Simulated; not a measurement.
# Calculated records

Some values are withheld and marked by numbers in brackets.

## H-SiSi-Cl chair monolayer in a perpendicular field

The cell holds 4 atoms: 1 Cl, 2 Si and 1 H. Its edges and angles: a = 3.854 Å, b = 3.854 Å, c = 22.302 Å, α = 90.0°, β = 90.0°, γ = 120.0°. Vacuum lies along c.

```
method                                        : plane-wave DFT, PBEsol-D3(BJ), built-in PAW (and 10 further levels or steps)
program                                       : unnamed code
settings of one run                           : cutoff 420 eV, 18×18×1 k-mesh, smearing width 0.05 eV, 1 layers, stack H-SiSi-Cl chair monolayer
cost                                          : 19 runs, 4.2 min in all on 2 threads of AMD EPYC 9R45, shared host (the runs of this entry)
notes                                         : The program’s warnings: xc potential rough in thin density. Across the functionals the thickness runs from 4.59 to 4.71 Å; those runs use a coarser k-mesh, so they are to be compared with each other. Semilocal functionals give gaps that are too small, and excitons are not included.
gap without field                             : 1.78 eV
ionisation energy, upper face                 : 4.82 eV
electron affinity, upper face                 : 3.04 eV
step between the vacuum levels                : [1]
equivalent conductor thickness, atoms held    : 4.68 Å
equivalent conductor thickness, atoms relaxed : 4.79 Å
equivalent conductor thickness, LDA           : 4.71 Å
equivalent conductor thickness, PBE           : 4.67 Å
equivalent conductor thickness, r2SCAN        : 4.60 Å
equivalent conductor thickness, HSE06         : 4.59 Å
```

**Question.** What are the withheld values?

[1] step between the vacuum levels (H-SiSi-Cl chair monolayer): -1.08 eV. The two faces differ: the vacuum level above lies 1.08 eV lower than the one below.

[Logs are printed without paths, hosts, clocks, repeated set-up lines and the standing remarks that a program may print on its own settings, such as how far it seeks lower states.]

[Hosts, paths, dates, database ids (printed as entryN), source tags and the programs' standing remarks are cut or masked in the printed files.]

[Maps of the electrostatic potential energy from the program leave out the sawtooth potential of an applied field or a dipole correction, so their vacuum need not be flat; planar profiles and work functions include it.]
